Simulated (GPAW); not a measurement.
## Sr2MoO4 (I4/mmm): the O K absorption edge

What does one-electron theory with a core hole give for the O K edge of Sr2MoO4 (I4/mmm)?

Main program and level: GPAW 26.7.0; X-ray absorption from dipole matrix elements to empty bands, plane-wave PAW LDA.

## (1) Set-up

The structure is tetragonal, space group I4/mmm (No. 139). Conventional cell: a = 3.894 Å, b = 3.894 Å, c = 12.967 Å, α = 90.00°, β = 90.00°, γ = 90.00°. Nearest to Mo lie 6 O at 1.95 to 2.12 Å. Sr has 9 O at 2.44 to 2.76 Å nearest. Nearest to O lie 1 Mo at 2.12 Å and 5 Sr at 2.44 to 2.76 Å. Nearest to O lie 2 Mo at 1.95 Å and 4 Sr at 2.74 Å. Farther neighbours and most contacts between anions are not listed.

As a file:

```cif
data_structure
_symmetry_space_group_name_H-M 'P 1'
_symmetry_Int_Tables_number 1
_cell_length_a 7.0440
_cell_length_b 7.0440
_cell_length_c 7.0440
_cell_angle_alpha 147.912
_cell_angle_beta 147.912
_cell_angle_gamma 46.015
_cell_volume 98.29
loop_
_atom_site_label
_atom_site_type_symbol
_atom_site_fract_x
_atom_site_fract_y
_atom_site_fract_z
_atom_site_occupancy
Mo1 Mo 0.00000 0.00000 0.00000 1
Sr2 Sr 0.64894 0.64894 0.00000 1
Sr3 Sr 0.35106 0.35106 0.00000 1
O4 O 0.16318 0.16318 0.00000 1
O5 O 0.83682 0.83682 0.00000 1
O6 O 0.00000 0.50000 0.50000 1
O7 O 0.50000 0.00000 0.50000 1
```

## (2) The field without a hole

A plain self-consistent run shows whether there is a gap, which decides the set-up of the core-hole run.

Contents of scf.py:

```python
import numpy as np
from ase import Atoms
from ase.parallel import parprint, paropen
from gpaw import GPAW, PW, FermiDirac, Mixer, MixerDif, setup_paths
from gpaw.test import gen
setup_paths.insert(0, '.')
gen('O', name='nch1s', xcname='LDA', corehole=(1, 0, 0), write_xml=True)
from gpaw.mpi import world
world.barrier()

atoms = Atoms('MoSr2O4',
    cell=[[-1.94678074, 1.94678074, 6.48370306],
     [1.94678074, -1.94678074, 6.48370306],
     [1.94678074, 1.94678074, -6.48370306]],
    scaled_positions=[[0, 0, 0],
     [0.64894201, 0.64894201, 0],
     [0.35105799, 0.35105799, 0],
     [0.16317848, 0.16317848, 0],
     [0.83682152, 0.83682152, 0],
     [0, 0.5, 0.5],
     [0.5, 0, 0.5]],
    pbc=True)
atoms.calc = calc = GPAW(legacy_gpaw=True, mode=PW(500), xc='LDA', setups={3: 'nch1s'},
    kpts={'size': (9, 9, 9), 'gamma': True}, occupations=FermiDirac(0.05),
    charge=0, mixer=Mixer(0.1, 5, 50), maxiter=150,
    convergence={'density': 0.0001}, txt='scf.txt')
energy = atoms.get_potential_energy() + calc.get_reference_energy()
ef = calc.get_fermi_level()
out = dict(energy=energy, fermi=ef, forces=atoms.get_forces().tolist())
parprint(f'all-electron energy {energy:.4f} eV, Fermi level {ef:.4f} eV')
ev = np.array([[calc.get_eigenvalues(k, s) for k in range(len(calc.get_ibz_k_points()))] for s in range(calc.get_number_of_spins())])
out['homo'], out['lumo'], out['counts'] = ev[ev < ef].max(), ev[ev > ef].min(), sorted(set((ev < ef).sum((0, 2)).tolist()))
out['filled'] = (ev[:, 0] < ef).sum(1).tolist()
import json
with paropen('out.json', 'w') as f:
    json.dump(out, f)
```

The run is started by

```sh
$ OMP_NUM_THREADS=1 mpirun -n 4 gpaw python scf.py
```

Numbers of over 12 decimals in the logs are rounded to 6 here.

The program printed:

```text
Input parameters:
  convergence: {density: 0.0001}
  kpts: {gamma: True,
         size: (9, 9, 9)}
  maxiter: 150
  mixer: {backend: pulay,
          beta: 0.1,
          method: separate,
          nmaxold: 5,
          weight: 50}
  mode: {ecut: 500.0,
         name: pw}
  occupations: {fixmagmom: False,
                name: fermi-dirac,
                width: 0.05}
  setups: {3: nch1s}

Initialize ...

[... PAW data sets ...]

Reference energy: -290924.915438  # eV

Spin-paired calculation

[... convergence settings ...]
Symmetries present (total): 8
  [... symmetry matrices ...]

729 k-points: 9 x 9 x 9 Monkhorst-Pack grid
75 k-points in the irreducible part of the Brillouin zone
       k-points in crystal coordinates                weights
   0:     0.00000000    0.00000000    0.00000000          1/729
   1:     0.11111111   -0.11111111    0.00000000          4/729
   2:     0.11111111   -0.11111111    0.11111111          4/729
   3:     0.11111111    0.00000000    0.00000000          8/729
   4:     0.11111111    0.11111111   -0.11111111          2/729
   5:     0.22222222   -0.22222222    0.00000000          4/729
   6:     0.22222222   -0.22222222    0.11111111          8/729
   7:     0.22222222   -0.22222222    0.22222222          4/729
   8:     0.22222222   -0.11111111    0.00000000         16/729
   9:     0.22222222   -0.11111111    0.11111111          8/729
          ...
  74:     0.44444444    0.44444444    0.44444444          8/729

Wave functions: Plane wave expansion
  Cutoff energy: 500.000 eV
  Number of coefficients (min, max): 2464, 2508
  Pulay-stress correction: 0.000000 eV/Ang^3 (de/decut=0.000000)
  Using FFTW library
  Wavefunction extrapolation:
    Improved wavefunction reuse through dual PAW basis

Occupation numbers: Fermi-Dirac:
  width: 0.0500  # eV

Eigensolver
   Davidson(niter=2)

Densities:
  Coarse grid: 40*40*40 grid
  Fine grid: 80*80*80 grid
  Total Charge: 0.000000

Density mixing:
  Method: separate
  Backend: pulay
  Linear mixing parameter: 0.1
  old densities: 5
  Width of damping distribution: 1.1
  Damping of long wavelength oscillations: 50

[... Hamiltonian set-up ...]
Number of atoms: 7
Number of atomic orbitals: 39
Number of bands in calculation: 39
Number of valence electrons: 58
Bands to converge: occupied

... initialized

Initializing position-dependent things.

Density initialized from atomic densities
Creating initial wave functions:
  39 bands from LCAO basis set

       O

       Sr

       Sr

       O
         O
       Mo   O

Atomic positions and initial magnetic moments

Positions:
   0 Mo     0.000000    0.000000    0.000000    ( 0.0000,  0.0000,  0.0000)
   1 Sr    -0.000000    0.000000    8.415095    ( 0.0000,  0.0000,  0.0000)
   2 Sr    -0.000000    0.000000    4.552312    ( 0.0000,  0.0000,  0.0000)
   3 O     -0.000000    0.000000    2.116002    ( 0.0000,  0.0000,  0.0000)
   4 O      0.000000   -0.000000   10.851404    ( 0.0000,  0.0000,  0.0000)
   5 O      1.946781    0.000000    0.000000    ( 0.0000,  0.0000,  0.0000)
   6 O      0.000000    1.946781    0.000000    ( 0.0000,  0.0000,  0.0000)

Unit cell:
           periodic     x           y           z      points  spacing
  1. axis:    yes   -1.946781    1.946781    6.483703    40     0.0932
  2. axis:    yes    1.946781   -1.946781    6.483703    40     0.0932
  3. axis:    yes    1.946781    1.946781   -6.483703    40     0.0688

  Lengths:   7.044027   7.044027   7.044027
  Angles:  147.912263 147.912263  46.014901

Effective grid spacing dv^(1/3) = 0.1154

iter:   1   -64.324362
iter:   2   -60.357207   -0.59  -1.00
iter:   3   -57.267284   -0.59  -1.13
iter:   4   -57.254826   -1.73  -1.43
iter:   5   -57.164004   -2.06  -1.51
iter:   6   -57.201296   -1.80  -2.09
iter:   7   -57.116436   -2.45  -2.14
iter:   8   -57.118625   -3.54  -2.45
iter:   9   -57.116001c  -3.97  -2.66
iter:  10   -57.115144c  -3.93  -2.93
iter:  11   -57.115072c  -4.96  -3.32
iter:  12   -57.115059c  -5.64  -3.48
iter:  13   -57.115064c  -6.45  -3.76
iter:  14   -57.115059c  -6.61  -3.88
iter:  15   -57.115058c  -7.49c -4.09c

Converged after 15 iterations.

Dipole moment: (-0.000000, -0.000000, -0.000000) |e|*Ang

Energy contributions relative to reference atoms: (reference = -290924.915438)

Kinetic:        +12.923703
Potential:      -15.933185
External:        +0.000000
XC:             -53.109368
Entropy (-ST):   -0.015567
Local:           -0.988425
SIC:             +0.000000
--------------------------
Free energy:    -57.122842
Extrapolated:   -57.115058

Showing only first 2 kpts
 Kpt  Band  Eigenvalues  Occupancy
  0    27      5.42770    2.00000
  0    28      6.63242    2.00000
  0    29      7.74187    2.00000
  0    30      7.74187    2.00000

  1    27      5.37679    2.00000
  1    28      7.34751    2.00000
  1    29      7.84645    1.99999
  1    30      7.96418    1.99988

Fermi level: 8.45118

No gap
No difference between direct/indirect transitions

Forces in eV/Ang:
  0 Mo    0.00000    0.00000   -0.00000
  1 Sr    0.00000    0.00000   -0.01341
  2 Sr   -0.00000   -0.00000    0.01341
  3 O     0.00000    0.00000   -0.26065
  4 O     0.00000    0.00000    0.26065
  5 O     0.00000    0.00000    0.00000
  6 O     0.00000    0.00000    0.00000
Scalar-relativistic atomic LDA calculation for O (Oxygen, Z=8)
Core hole in 1s state (1s occupation: 2.0)
300 radial gridpoints.
|------------------------------------------------|
|------------------------------------------------|
[... the atom generator's iteration count ...]

Energy contributions:
-------------------------
Kinetic:      +74.266897
XC:            -7.772280
Potential:   -141.018865
-------------------------
Total:        -74.524248

state      eigenvalue         ekin         rmax
-----------------------------------------------
1s^2.0 :   -18.772897    28.821965        0.130
2s^2.0 :    -0.872866     3.204810        0.874
2p^4.0 :    -0.337925     2.553337        0.813
-----------------------------------------------
(units: Bohr and Hartree)

Generating PAW setup
Kinetic energy of the core from tauc = 57.689706
Cutoffs:
rc(s)=1.300
rc(p)=1.130
rc(d)=1.170
rc(vbar)=1.300
rc(comp)=1.260
rc(nct)=1.300

Kinetic energy of the core states: 57.643930
Charge: 0.0
Core electrons: 2.0
Valence electrons: 6.0
Pseudo-core charge: 0.000776
Shape function alpha=6.299
Pseudo-electron charge 5.666261
state    eigenvalue         norm
--------------------------------
2s(2) :    -0.872866     1.079797
*s    :     0.127134
2p(4) :    -0.337925     0.876472
*p    :     0.662075
*d    :     0.000000
--------------------------------

Diagonalizing with gridspacing h=0.050

state   all-electron     PAW
-------------------------------
2s:      -0.872866    -0.873954
2p:      -0.337925    -0.341740
*d:                    0.050276
*f:                    0.077289
-------------------------------
all-electron energy -290982.0305 eV, Fermi level 8.4512 eV
```

The job ended after 83 s (4 MPI ranks of Arm Neoverse V2, shared host; peak memory 0.33 GiB; 5.6 min of CPU time).

The mesh shows no gap, so the system is treated as a metal and the core electron is put at the Fermi level (neutral cell).

## (3) Supercell without a hole, the energy reference

The photon energy needs a difference of total energies, so the cell and mesh of the coming hole run are first run without a hole.

Contents of scf.py:

```python
import numpy as np
from ase import Atoms
from ase.parallel import parprint, paropen
from gpaw import GPAW, PW, FermiDirac, Mixer, MixerDif, setup_paths
from gpaw.test import gen
setup_paths.insert(0, '.')
gen('O', name='nch1s', xcname='LDA', corehole=(1, 0, 0), write_xml=True)
from gpaw.mpi import world
world.barrier()

atoms = Atoms('Mo4Sr8O16',
    cell=[[1.94678074, -1.94678074, -6.48370306],
     [0, -7.78712297, 0],
     [-7.78712297, 0, 0]],
    scaled_positions=[[0, 0, 0],
     [0, 0.5, 0],
     [0, 0, 0.5],
     [0, 0.5, 0.5],
     [0.70211598, 0.324471, 0.675529],
     [0.70211598, 0.82447101, 0.675529],
     [0.70211598, 0.324471, 0.17552899],
     [0.70211598, 0.82447101, 0.17552899],
     [0.29788402, 0.17552899, 0.82447101],
     [0.29788402, 0.67552899, 0.82447101],
     [0.29788402, 0.17552899, 0.324471],
     [0.29788402, 0.67552899, 0.324471],
     [0.67364304, 0.08158924, 0.91841076],
     [0.67364304, 0.58158924, 0.91841076],
     [0.67364304, 0.08158924, 0.41841076],
     [0.67364304, 0.58158924, 0.41841076],
     [0.32635696, 0.41841076, 0.58158924],
     [0.32635696, 0.91841076, 0.58158924],
     [0.32635696, 0.41841076, 0.08158924],
     [0.32635696, 0.91841076, 0.08158924],
     [0, 0, 0.75],
     [0, 0.5, 0.75],
     [0, 0, 0.25],
     [0, 0.5, 0.25],
     [0, 0.75, 0],
     [0, 0.25, 0],
     [0, 0.75, 0.5],
     [0, 0.25, 0.5]],
    pbc=True)
atoms.calc = calc = GPAW(legacy_gpaw=True, mode=PW(500), xc='LDA', setups={12: 'nch1s'},
    kpts={'size': (3, 2, 2), 'gamma': True}, occupations=FermiDirac(0.1),
    charge=0, mixer=Mixer(0.1, 5, 50), maxiter=150,
    convergence={'density': 0.0001}, txt='scf.txt')
energy = atoms.get_potential_energy() + calc.get_reference_energy()
ef = calc.get_fermi_level()
out = dict(energy=energy, fermi=ef, forces=atoms.get_forces().tolist())
parprint(f'all-electron energy {energy:.4f} eV, Fermi level {ef:.4f} eV')
ev = np.array([[calc.get_eigenvalues(k, s) for k in range(len(calc.get_ibz_k_points()))] for s in range(calc.get_number_of_spins())])
out['homo'], out['lumo'], out['counts'] = ev[ev < ef].max(), ev[ev > ef].min(), sorted(set((ev < ef).sum((0, 2)).tolist()))
out['filled'] = (ev[:, 0] < ef).sum(1).tolist()
import json
with paropen('out.json', 'w') as f:
    json.dump(out, f)
```

The program printed:

```text
Input parameters:
  convergence: {density: 0.0001}
  kpts: {gamma: True,
         size: (3, 2, 2)}
  maxiter: 150
  mixer: {backend: pulay,
          beta: 0.1,
          method: separate,
          nmaxold: 5,
          weight: 50}
  mode: {ecut: 500.0,
         name: pw}
  occupations: {fixmagmom: False,
                name: fermi-dirac,
                width: 0.1}
  setups: {12: nch1s}

Initialize ...

[...]
2s(2) :    -0.872866     1.079797
*s    :     0.127134
2p(4) :    -0.337925     0.876472
*p    :     0.662075
*d    :     0.000000
--------------------------------

Diagonalizing with gridspacing h=0.050

state   all-electron     PAW
-------------------------------
2s:      -0.872866    -0.873954
2p:      -0.337925    -0.341740
*d:                    0.050276
*f:                    0.077289
-------------------------------
all-electron energy -1163927.6451 eV, Fermi level 8.5727 eV
[key lines of the parts left out:]
Converged after 20 iterations.
Dipole moment: (0.000001, 0.000001, -0.000000) |e|*Ang
Free energy:   -228.170654
Fermi level: 8.57270
```

Elapsed: 1.7 min, on 4 MPI ranks; peak memory 0.4 GiB.

Reference energy: -1163927.645 eV with the cores included.

(Part 1 of 3 ends here.)

[Banner, clock and machine lines of the logs are left out without a mark of their own.]

[Logs are printed without paths, hosts, clocks, repeated set-up lines and the standing remarks that a program may print on its own settings, such as how far it seeks lower states.]

[Hosts, paths, dates, database ids (printed as entryN), source tags and the programs' standing remarks are cut or masked in the printed files.]

[Lists of maxima count a maximum above −3 eV only where it reaches 4 % of the highest in the window and stands out from its surroundings by 2 % of it (1.5 % where it reaches 55 %); shoulders and weaker maxima are passed over, and of the rest the first, up to two pre-edge ones and the few strongest are named.]
